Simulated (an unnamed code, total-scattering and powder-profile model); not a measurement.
# What does this PDF say?

The sample is crystalline SrIn2Sb2. Simulated PDF in the usual small-box form: Gaussian pair peaks weighted by bi bj/⟨b⟩² (atomic numbers for X-rays), the baseline −4πρ₀r, resolution damping and a Fourier cut at Qmax. Settings: neutron weights (absorption by In left out), Uiso Sb 0.0048, In 0.0039, Sr 0.0046 Å², Qmax 35 Å⁻¹, Qdamp 0.006 Å⁻¹, Qbroad 0.01 Å⁻¹, δ₂ 2.5 Å², r up to 15.0 Å.

r in Å, G in Å⁻²: 0.90 -0.3, 1.00 -0.4, 1.10 -0.4, 1.20 -0.5, 1.30 -0.5, 1.40 -0.5, 1.50 -0.6, 1.60 -0.6, 1.70 -0.7, 1.80 -0.7, 1.90 -0.7, 2.00 -0.8, 2.10 -0.8, 2.20 -0.8, 2.30 -0.9, 2.40 -0.9, 2.50 -1.0, 2.60 -1.0, 2.70 -1.0, 2.80 -1.0, 2.90 -0.2, 3.00 0.9, 3.10 2.1, 3.20 0.6, 3.30 -0.5, 3.40 1.9, 3.50 3.6, 3.60 2.9, 3.70 2.3, 3.80 -0.1, 3.90 -0.9, 4.00 -0.7, 4.10 -1.2, 4.20 -1.5, 4.30 -1.2, 4.40 -0.3, 4.50 0.2, 4.60 -0.3, 4.70 -1.3, 4.80 -1.8, 4.90 -1.8, 5.00 -1.5, 5.10 -1.2, 5.20 -0.4, 5.30 2.7, 5.40 3.3, 5.50 1.1, 5.60 -0.9, 5.70 -1.4, 5.80 -0.1, 5.90 0.1, 6.00 -0.1, 6.10 1.5, 6.20 1.2, 6.30 1.1, 6.40 3.4, 6.50 3.5, 6.60 0.7, 6.70 -1.2, 6.80 -1.2, 6.90 -0.4, 7.00 -0.8, 7.10 -1.8, 7.20 -2.5, 7.30 -2.5, 7.40 -2.4, 7.50 -2.1, 7.60 -0.8, 7.70 -0.6, 7.80 -1.5, 7.90 -1.2, 8.00 -1.4, 8.10 -1.1, 8.20 0.7, 8.30 3.5, 8.40 6.9, 8.50 5.6, 8.60 1.5, 8.70 1.1, 8.80 0.7, 8.90 -1.4, 9.00 -2.1, 9.10 -0.8, 9.20 1.0, 9.30 2.2, 9.40 0.8, 9.50 0.1, 9.60 0.4, 9.70 -0.7, 9.80 -1.8, 9.90 -2.0, 10.00 -2.2, 10.10 -1.8, 10.20 -0.1, 10.30 -1.0, 10.40 -2.6, 10.50 -2.5, 10.60 -1.1, 10.70 0.2, 10.80 -0.8, 10.90 -1.6, 11.00 -1.0, 11.10 0.6, 11.20 3.3, 11.30 6.2, 11.40 5.2, 11.50 3.7, 11.60 1.8, 11.70 -1.1, 11.80 -1.3

Q: Which pairs make the first peaks, at what distances and how many?

| maximum (Å) | G (Å⁻²) | heaviest pairs near it |
| --- | --- | --- |
| 3.10 | 2.1 | Sb–In 2.960 to 3.115 Å, 4 per Sb on average |
| 3.49 | 3.6 | Sb–Sr 3.473 Å, 3 per Sb on average; Sb–In 3.605 Å, 1 per Sb on average |

Weights bi bj/⟨b⟩² an atom pair: Sb–Sb 1.12, Sb–In 0.82, Sb–Sr 1.41, In–In 0.60, In–Sr 1.03, Sr–Sr 1.78.

Below the shortest distance G follows −4πρ₀r with ρ₀ = 0.0308 Å⁻³, a slope of -0.387 Å⁻³. The cut at Qmax adds ripples of period 2π/Qmax = 0.18 Å.

The structure:

Space group P-3m1 (no. 164), a = 5.3458 Å, c = 6.5648 Å.

```
site  atom    x    y       z
  2d    Sb  2/3  1/3  0.2425
  2d    In  2/3  1/3  0.6933
  1a    Sr    0    0       0
```

The structure is made up (other elements in a known structure type) and was relaxed with DFT (PBE) in that symmetry; it need not be stable.

Cost of the run (unnamed code, cell relaxation, PBE, SrIn2Sb2, 5 atoms, k-mesh 6×6×3, cutoff 420 eV): 23 s of wall time on 4 threads of Intel Xeon Platinum 8488C (Sapphire Rapids), shared host.

[Logs are printed without paths, hosts, clocks, repeated set-up lines and the standing remarks that a program may print on its own settings, such as how far it seeks lower states.]

[A formula made up here can match a known compound.]
